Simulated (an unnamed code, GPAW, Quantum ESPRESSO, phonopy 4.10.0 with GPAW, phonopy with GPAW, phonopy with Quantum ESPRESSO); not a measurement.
# BeAgH3 (Pm-3m): frozen phonons in the unit cell, part 2 of 3

Wanted: relaxed cell and Γ modes of BeAgH3 (Pm-3m), from more than one program.

Quantum ESPRESSO 7.5; DFT LDA, scalar-relativistic, plane waves, JTH PAW pseudopotentials (first level; the others are named where they enter).

So far, highest optical zone-centre mode (no LO-TO term) (cm⁻¹): step 5 (from forces to phonons, Quantum ESPRESSO LDA (own cell)) 1068.

The structure was built from a prototype and need not be the compound's stable phase.

## 7. Displaced cells, GPAW LDA (own cell)

Level of this step: DFT LDA, scalar-relativistic, plane waves, GPAW PAW setups (GPAW).

Contents of forces.py:

```python
import os
import numpy as np
from ase.io import read, write
from gpaw import GPAW, PW, FermiDirac
from glob import glob
from ase.parallel import parprint, world

def calculator(label):
    return GPAW(mode=PW(650), xc='LDA', kpts={'size': (10, 10, 10), 'gamma': True}, occupations=FermiDirac(0.1),
                convergence={'forces': 1e-4, 'density': 1e-7}, maxiter=200, txt=label + '.txt')

forces = []
for name in sorted(glob('POSCAR-*')):
    atoms = read(name, format='vasp')
    atoms.calc = calculator(name.replace('POSCAR', 'disp'))
    forces.append(atoms.get_forces())
    parprint(name, 'energy', round(atoms.get_potential_energy(), 6), 'eV  largest force', round(float(abs(forces[-1]).max()), 5), 'eV/A', flush=True)
if world.rank == 0:
    np.save('forces.npy', np.array(forces))
```

Contents of POSCAR:

```
Ag Be H 
 1.0000000000000000
     3.3183375000000015    0.0000000000000000    0.0000000000000000
     0.0000000000000000    3.3183375000000015    0.0000000000000000
     0.0000000000000000    0.0000000000000000    3.3183375000000015
 Ag  Be  H  
   1   1   3
Direct
  0.0000000000000000  0.0000000000000000  0.0000000000000000
  0.5000000000000000  0.5000000000000000  0.5000000000000000
  0.5000000000000000  0.5000000000000000  0.0000000000000000
  0.5000000000000000  0.0000000000000000  0.5000000000000000
  0.0000000000000000  0.5000000000000000  0.5000000000000000
```

Contents of displace.py:

```python
import phonopy
from phonopy.interface.calculator import read_crystal_structure, write_supercells_with_displacements

cell, info = read_crystal_structure('POSCAR', interface_mode='vasp')
ph = phonopy.Phonopy(cell, supercell_matrix=[1, 1, 1], primitive_matrix='P')
ph.generate_displacements(distance=0.03)
write_supercells_with_displacements('vasp', ph.supercell, ph.supercells_with_displacements)
ph.save('phonopy_disp.yaml')
print(len(ph.supercells_with_displacements), 'displaced supercells of', len(ph.supercell), 'atoms')
```

The run is started by

```bash
$ python displace.py
$ mpirun -n 4 gpaw python forces.py
```

What it wrote:

```text
POSCAR-001 energy -16.191237 eV  largest force 0.05863 eV/A
POSCAR-002 energy -16.190481 eV  largest force 0.00603 eV/A
POSCAR-003 energy -16.189843 eV  largest force 0.04149 eV/A
```

Worked out from the results:

```yaml
net_force_left_over_by_displaced_cell: 0, 0, 0 eV/Å
```

The largest force components lie between 0.0060 and 0.059 eV/Å. The forces are taken at 650 eV, well under the cutoff of the relaxation, so they carry a larger basis error.

## 8. Force constants by phonopy, GPAW LDA (own cell)

Contents of phonons.py:

```python
import numpy as np
import phonopy

ph = phonopy.load('phonopy_disp.yaml', produce_fc=False, is_nac=False)
f = np.load('forces.npy')
ph.forces = f - f.mean(axis=1, keepdims=True)
ph.produce_force_constants()
ph.symmetrize_force_constants()
ph.run_qpoints([[0, 0, 0]])
print('THz', np.round(ph.qpoints.frequencies[0], 3))
ph.set_irreps([0, 0, 0], degeneracy_tolerance=0.05)
ph.show_irreps()
```

The run is started by

```bash
$ python phonons.py
```

What it wrote:

```text
THz [-13.74  -13.74  -13.74   -0.     -0.      0.      2.286   2.286   2.286
  19.868  19.868  19.868  31.709  31.709  31.709]

-------------------------------
  Irreducible representations
-------------------------------
q-point: [0. 0. 0.]
Point group: m-3m
Point group at q-point: m-3m

Original rotation matrices:

     1         2         3         4         5         6
 --------  --------  --------  --------  --------  --------
  1  0  0  -1  0  0   0 -1  0   0  1  0  -1  0  0   1  0  0
  0  1  0   0 -1  0   1  0  0  -1  0  0   0 -1  0   0  1  0
  0  0  1   0  0 -1   0  0  1   0  0 -1   0  0  1   0  0 -1

     7         8         9        10        11        12
 --------  --------  --------  --------  --------  --------
  0  1  0   0 -1  0   1  0  0  -1  0  0   0 -1  0   0  1  0
 -1  0  0   1  0  0   0 -1  0   0  1  0  -1  0  0   1  0  0
  0  0  1   0  0 -1   0  0 -1   0  0  1   0  0 -1   0  0  1

    13        14        15        16        17        18
 --------  --------  --------  --------  --------  --------
 -1  0  0   1  0  0   0  1  0   0 -1  0   0  0  1   0  0 -1
  0  1  0   0 -1  0   1  0  0  -1  0  0   1  0  0  -1  0  0
  0  0 -1   0  0  1   0  0 -1   0  0  1   0  1  0   0 -1  0

    19        20        21        22        23        24
 --------  --------  --------  --------  --------  --------
  0  0  1   0  0 -1   0  0  1   0  0 -1   0  0  1   0  0 -1
  0 -1  0   0  1  0  -1  0  0   1  0  0   0  1  0   0 -1  0
  1  0  0  -1  0  0   0 -1  0   0  1  0  -1  0  0   1  0  0

    25        26        27        28        29        30
 --------  --------  --------  --------  --------  --------
  0  0 -1   0  0  1   0  0 -1   0  0  1   0  0 -1   0  0  1
  1  0  0  -1  0  0   0 -1  0   0  1  0  -1  0  0   1  0  0
  0 -1  0   0  1  0  -1  0  0   1  0  0   0  1  0   0 -1  0

    31        32        33        34        35        36
 --------  --------  --------  --------  --------  --------
  0  0 -1   0  0  1   0  1  0   0 -1  0   1  0  0  -1  0  0
[...]
37        38        39        40        41        42
 --------  --------  --------  --------  --------  --------
[...]
43        44        45        46        47        48
 --------  --------  --------  --------  --------  --------
[...]
Transformation matrix:

 1.000  0.000  0.000
 0.000  1.000  0.000
 0.000  0.000  1.000

Rotation matrices after transformation matrix:

     E         i        C4        S4       C4^2       sgh
 --------  --------  --------  --------  --------  --------
[...]
C4        S4       C4^2       sgh       C2        sgd
 --------  --------  --------  --------  --------  --------
[...]
C4^2       sgh       C2        sgd       C3        S6
 --------  --------  --------  --------  --------  --------
[...]
C2        sgd       C3        S6        C4        S4
 --------  --------  --------  --------  --------  --------
[...]
C3        S6        C2        sgd       C3        S6
 --------  --------  --------  --------  --------  --------
[...]
C4        S4        C3        S6        C4        S4
 --------  --------  --------  --------  --------  --------
[...]
0  1  0   0 -1  0   0  0  1   0  0 -1   0  0  1   0  0 -1
  1  0  0  -1  0  0   1  0  0  -1  0  0   0 -1  0   0  1  0

    C3        S6        C2        sgd       C3        S6
 --------  --------  --------  --------  --------  --------
  0 -1  0   0  1  0  -1  0  0   1  0  0   0 -1  0   0  1  0
  0  0  1   0  0 -1   0  0  1   0  0 -1   0  0 -1   0  0  1
 -1  0  0   1  0  0   0  1  0   0 -1  0   1  0  0  -1  0  0

    C2        sgd       C3        S6        C4        S4
 --------  --------  --------  --------  --------  --------
 -1  0  0   1  0  0   0  1  0   0 -1  0   1  0  0  -1  0  0
  0  0 -1   0  0  1   0  0 -1   0  0  1   0  0 -1   0  0  1
  0 -1  0   0  1  0  -1  0  0   1  0  0   0  1  0   0 -1  0

Character table:

  1 ( -13.740): T1u
    ( 3,   0.0) ( 3, 180.0) ( 1,   0.0) ( 1, 180.0) ( 1, 180.0) ( 1,   0.0)
    ( 1,   0.0) ( 1, 180.0) ( 1, 180.0) ( 1,   0.0) ( 1, 180.0) ( 1,   0.0)
    ( 1, 180.0) ( 1,   0.0) ( 1, 180.0) ( 1,   0.0) ( 0,   0.0) ( 0,   0.0)
    ( 1, 180.0) ( 1,   0.0) ( 0,   0.0) ( 0,   0.0) ( 1,   0.0) ( 1, 180.0)
    ( 0,   0.0) ( 0,   0.0) ( 1, 180.0) ( 1,   0.0) ( 0,   0.0) ( 0,   0.0)
    ( 1,   0.0) ( 1, 180.0) ( 0,   0.0) ( 0,   0.0) ( 1,   0.0) ( 1, 180.0)
    ( 0,   0.0) ( 0,   0.0) ( 1, 180.0) ( 1,   0.0) ( 0,   0.0) ( 0,   0.0)
    ( 1, 180.0) ( 1,   0.0) ( 0,   0.0) ( 0,   0.0) ( 1,   0.0) ( 1, 180.0)

  4 (  -0.000): T1u
    ( 3,   0.0) ( 3, 180.0) ( 1,   0.0) ( 1, 180.0) ( 1, 180.0) ( 1,   0.0)
    ( 1,   0.0) ( 1, 180.0) ( 1, 180.0) ( 1,   0.0) ( 1, 180.0) ( 1,   0.0)
    ( 1, 180.0) ( 1,   0.0) ( 1, 180.0) ( 1,   0.0) ( 0,   0.0) ( 0,   0.0)
    ( 1, 180.0) ( 1,   0.0) ( 0,   0.0) ( 0,   0.0) ( 1,   0.0) ( 1, 180.0)
    ( 0,   0.0) ( 0,   0.0) ( 1, 180.0) ( 1,   0.0) ( 0,   0.0) ( 0,   0.0)
    ( 1,   0.0) ( 1, 180.0) ( 0,   0.0) ( 0,   0.0) ( 1,   0.0) ( 1, 180.0)
    ( 0,   0.0) ( 0,   0.0) ( 1, 180.0) ( 1,   0.0) ( 0,   0.0) ( 0,   0.0)
    ( 1, 180.0) ( 1,   0.0) ( 0,   0.0) ( 0,   0.0) ( 1,   0.0) ( 1, 180.0)

  7 (   2.286): T1u
[...]
10 (  19.868): T2u
[...]
13 (  31.709): T1u
    ( 3,   0.0) ( 3, 180.0) ( 1,   0.0) ( 1, 180.0) ( 1, 180.0) ( 1,   0.0)
    ( 1,   0.0) ( 1, 180.0) ( 1, 180.0) ( 1,   0.0) ( 1, 180.0) ( 1,   0.0)
    ( 1, 180.0) ( 1,   0.0) ( 1, 180.0) ( 1,   0.0) ( 0,   0.0) ( 0,   0.0)
    ( 1, 180.0) ( 1,   0.0) ( 0,   0.0) ( 0,   0.0) ( 1,   0.0) ( 1, 180.0)
    ( 0,   0.0) ( 0,   0.0) ( 1, 180.0) ( 1,   0.0) ( 0,   0.0) ( 0,   0.0)
    ( 1,   0.0) ( 1, 180.0) ( 0,   0.0) ( 0,   0.0) ( 1,   0.0) ( 1, 180.0)
    ( 0,   0.0) ( 0,   0.0) ( 1, 180.0) ( 1,   0.0) ( 0,   0.0) ( 0,   0.0)
    ( 1, 180.0) ( 1,   0.0) ( 0,   0.0) ( 0,   0.0) ( 1,   0.0) ( 1, 180.0)
```

Worked out from the results:

```yaml
highest_optical_zone_centre_mode_no_lo_to_term: 1058 cm⁻¹
lowest_optical_zone_centre_mode: -458.3 cm⁻¹
```

No LO-TO term; unit eigenvectors of the mass-weighted matrix. The modes at Γ (shares of kinetic energy by element, %) (negative means imaginary):

```
mode  frequency (cm⁻¹)  symmetry  Ag %  Be %  H %
   1            -458.3       T1u     3     0   97
   2            -458.3       T1u     3     0   97
   3            -458.3       T1u     3     0   97
   4               0.0       T1u    90     8    3
   5               0.0       T1u    90     8    3
   6               0.0       T1u    90     8    3
   7              76.3       T1u     7    92    0
   8              76.3       T1u     7    92    0
   9              76.3       T1u     7    92    0
  10             662.7       T2u     0     0  100
  11             662.7       T2u     0     0  100
  12             662.7       T2u     0     0  100
  13            1057.7       T1u     0     0  100
  14            1057.7       T1u     0     0  100
  15            1057.7       T1u     0     0  100
```

The highest optical mode goes from 1068 cm⁻¹ in the first level to 1058 cm⁻¹, in a cell 0.6 % larger, which alone would push it that way.

## 9. The two compared: Quantum ESPRESSO LDA JTH PAW 50 (own cell) and GPAW LDA 650 (own cell)

Both runs label their modes, so like is set beside like.

Numbers from this step:

- root-mean-square difference: 19.7 cm⁻¹
- largest difference: 29.29 cm⁻¹

Optical modes, paired by symmetry label. Frequencies side by side, by row:

```
q (reciprocal lattice)  mode  Quantum ESPRESSO LDA JTH PAW 50 (own cell) (cm⁻¹)  GPAW LDA 650 (own cell) (cm⁻¹)
                 0 0 0     1                                             -436.2                          -458.3
                 0 0 0     2                                             -436.2                          -458.3
                 0 0 0     3                                             -436.2                          -458.3
                 0 0 0     7                                              105.6                           76.27
                 0 0 0     8                                              105.6                           76.27
                 0 0 0     9                                              105.6                           76.27
                 0 0 0    10                                              672.4                           662.7
                 0 0 0    11                                              672.4                           662.7
                 0 0 0    12                                              672.4                           662.7
                 0 0 0    13                                               1068                            1058
                 0 0 0    14                                               1068                            1058
                 0 0 0    15                                               1068                            1058
```

The largest difference on the solved modes is 29.3 cm⁻¹, 2.7 % of the first level's highest frequency, on a mode that goes from 106 to 76 cm⁻¹.

## 10. Displaced cells, GPAW LDA szp(dzp)

Atomic orbitals (szp(dzp)) on a grid make a smaller and less complete basis than plane waves.

This step: DFT LDA, scalar-relativistic, numerical atomic orbitals (szp(dzp)), GPAW PAW setups (GPAW 26.7.0).

forces.py, as its differences from that of step 7:

```diff
@@ -3,3 +3,3 @@
 from ase.io import read, write
-from gpaw import GPAW, PW, FermiDirac
+from gpaw import GPAW, FermiDirac
 from glob import glob
@@ -8,4 +8,4 @@
 def calculator(label):
-    return GPAW(mode=PW(650), xc='LDA', kpts={'size': (10, 10, 10), 'gamma': True}, occupations=FermiDirac(0.1),
-                convergence={'forces': 1e-4, 'density': 1e-7}, maxiter=200, txt=label + '.txt')
+    return GPAW(mode='lcao', basis='szp(dzp)', h=0.14, xc='LDA', kpts={'size': (10, 10, 10), 'gamma': True},
+                occupations=FermiDirac(0.1), convergence={'density': 1e-7}, maxiter=200, txt=label + '.txt')
```

Contents of POSCAR:

```
Ag Be H 
 1.0000000000000000
     3.3117915999999989    0.0000000000000000    0.0000000000000000
     0.0000000000000000    3.3117915999999989    0.0000000000000000
     0.0000000000000000    0.0000000000000000    3.3117915999999989
 Ag  Be  H  
   1   1   3
Direct
  0.0000000000000000  0.0000000000000000  0.0000000000000000
  0.5000000000000000  0.5000000000000000  0.5000000000000000
  0.5000000000000000  0.5000000000000000  0.0000000000000000
  0.5000000000000000  0.0000000000000000  0.5000000000000000
  0.0000000000000000  0.5000000000000000  0.5000000000000000
```

displace.py is that of step 7.

The run is started by

```bash
$ python displace.py
$ mpirun -n 4 gpaw python forces.py
```

What it wrote:

```text
POSCAR-001 energy -14.939287 eV  largest force 0.06359 eV/A
POSCAR-002 energy -14.938154 eV  largest force 0.03871 eV/A
POSCAR-003 energy -14.937754 eV  largest force 0.04916 eV/A
```

Worked out from the results:

```
net force left over, by displaced cell : 7.50e-4, 0.00219, 6.70e-4 eV/Å
```

The largest force components lie between 0.039 and 0.064 eV/Å.

[end of part 2 of 3]

[Host names and launcher messages were left out of these logs when they were recorded.]

[Logs are printed without paths, hosts, clocks, repeated set-up lines and the standing remarks that a program may print on its own settings, such as how far it seeks lower states.]

[Hosts, paths, dates, database ids (printed as entryN), source tags and the programs' standing remarks are cut or masked in the printed files.]
